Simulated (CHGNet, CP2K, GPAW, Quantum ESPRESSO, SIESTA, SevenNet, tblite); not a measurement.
**A faulty CP2K run on generalised stacking fault on (111) (glide set) of a GaP-AlP solid solution (72 atoms)**

Program: CP2K 2026.2, a calculation on a cell of 18 Al, 36 P and 18 Ga, 20.5 Å³ an atom.

input.inp

```
&GLOBAL
  PROJECT cell
  RUN_TYPE ENERGY_FORCE
  PRINT_LEVEL LOW
&END GLOBAL
&FORCE_EVAL
  METHOD QS
  STRESS_TENSOR ANALYTICAL
  &DFT
    BASIS_SET_FILE_NAME BASIS_MOLOPT
    POTENTIAL_FILE_NAME GTH_POTENTIALS
    &MGRID
      CUTOFF 800
      REL_CUTOFF 50
      NGRIDS 5
    &END MGRID
    &QS
      EPS_DEFAULT 1.0E-12
    &END QS
    &SCF
      SCF_GUESS ATOMIC
      EPS_SCF 1.0E-06
      MAX_SCF 60
      ADDED_MOS 41
      &DIAGONALIZATION
        ALGORITHM STANDARD
      &END DIAGONALIZATION
      &SMEAR ON
        METHOD FERMI_DIRAC
        ELECTRONIC_TEMPERATURE [K] 580
      &END SMEAR
      &MIXING
        METHOD BROYDEN_MIXING
        ALPHA 0.15
        NBROYDEN 8
      &END MIXING
      &PRINT
        &RESTART OFF
        &END RESTART
      &END PRINT
    &END SCF
    &XC
      &XC_FUNCTIONAL PBE
      &END XC_FUNCTIONAL
    &END XC
    &PRINT
      &MULLIKEN ON
      &END MULLIKEN
      &HIRSHFELD ON
        SHAPE_FUNCTION DENSITY
      &END HIRSHFELD
      &MO ON
        EIGENVALUES T
        OCCUPATION_NUMBERS T
        MO_INDEX_RANGE 223 246
        &EACH
          QS_SCF 0
        &END EACH
        ADD_LAST NUMERIC
      &END MO
    &END PRINT
  &END DFT
  &SUBSYS
    &CELL
      A 6.68331 0.00000 0.00000
      B 0.00000 11.57583 0.00000
      C 1.11391 0.00000 19.10326
    &END CELL
    &COORD
      Al 3.35804 1.92946 0.38417
      P 3.35373 1.89971 2.75507
      Ga 5.57636 1.91985 3.54748
      P 5.60989 1.95597 5.92316
      Ga 0.02318 0.00116 0.38493
      P 6.66192 0.00000 2.79882
      Al 2.23249 11.56541 3.55072
      P 2.26547 0.01968 5.91819
      Ga 4.46668 0.00706 6.68022
      P 4.47940 0.01771 9.08417
[... 58 atom lines left out ...]
      Ga 1.09046 5.78386 16.15085
      P 7.76247 5.82125 18.55882
      Al 1.11865 9.64961 16.16441
      P 1.13361 9.60099 18.56780
    &END COORD
    &KIND Al
      BASIS_SET QZV3P-MOLOPT-GTH
      POTENTIAL GTH-PBE-q3
    &END KIND
    &KIND P
      BASIS_SET DZVP-MOLOPT-SR-GTH-q5
      POTENTIAL GTH-PBE-q5
    &END KIND
    &KIND Ga
      BASIS_SET DZVP-MOLOPT-SR-GTH-q13
      POTENTIAL GTH-PBE-q13
    &END KIND
  &END SUBSYS
  &PRINT
    &FORCES ON
    &END FORCES
    &STRESS_TENSOR ON
    &END STRESS_TENSOR
  &END PRINT
&END FORCE_EVAL
```

Started as:

```
> OMP_NUM_THREADS=2 cp2k.psmp -i input.inp > output.txt
```

The program printed:

```text
CP2K| version string:                                       CP2K version 2026.2
 CP2K| Input file name                                                 input.inp
 GLOBAL| Basis set file name                                        BASIS_MOLOPT
 GLOBAL| Potential file name                                      GTH_POTENTIALS
 GLOBAL| Run type                                                   ENERGY_FORCE
 GLOBAL| Total number of message passing processes                             1
 GLOBAL| Number of threads for this process                                    2
 *   ___                                                                       *
 *  /   \                                                                      *
 * [ABORT]                                                                     *
 *  \___/  The requested basis set <QZV3P-MOLOPT-GTH> for element <Al> was not *
 *    |                 found in the basis set files <BASIS_MOLOPT>            *
 *  O/|                                                                        *
 * /| |                                                                        *
```

Wall time 1 s (2 threads of Intel Xeon Platinum 8259CL at 2.50GHz (Skylake/Cascade Lake), shared host); peak memory 0.17 GiB.

Banners, paths, timers and routine set-up lines are dropped from the logs unmarked, and long logs keep their key lines alone; longer cuts are marked.

**Question.** Which part of the input is at fault, and how is it mended?

A basis that the file lacks: basis QZV3P-MOLOPT-GTH for Al. Mend: name a basis that the basis file holds for this element.

The program stopped at the start.

[Also dropped from logs without a mark: logging warnings of Python, and SIESTA's first energy breakdown and zero terms.]

[Logs are printed without paths, hosts, clocks, repeated set-up lines and the standing remarks that a program may print on its own settings, such as how far it seeks lower states.]

[Hosts, paths, dates, database ids (printed as entryN), source tags and the programs' standing remarks are cut or masked in the printed files.]

[This study's Quantum ESPRESSO runs used version 7.5.]
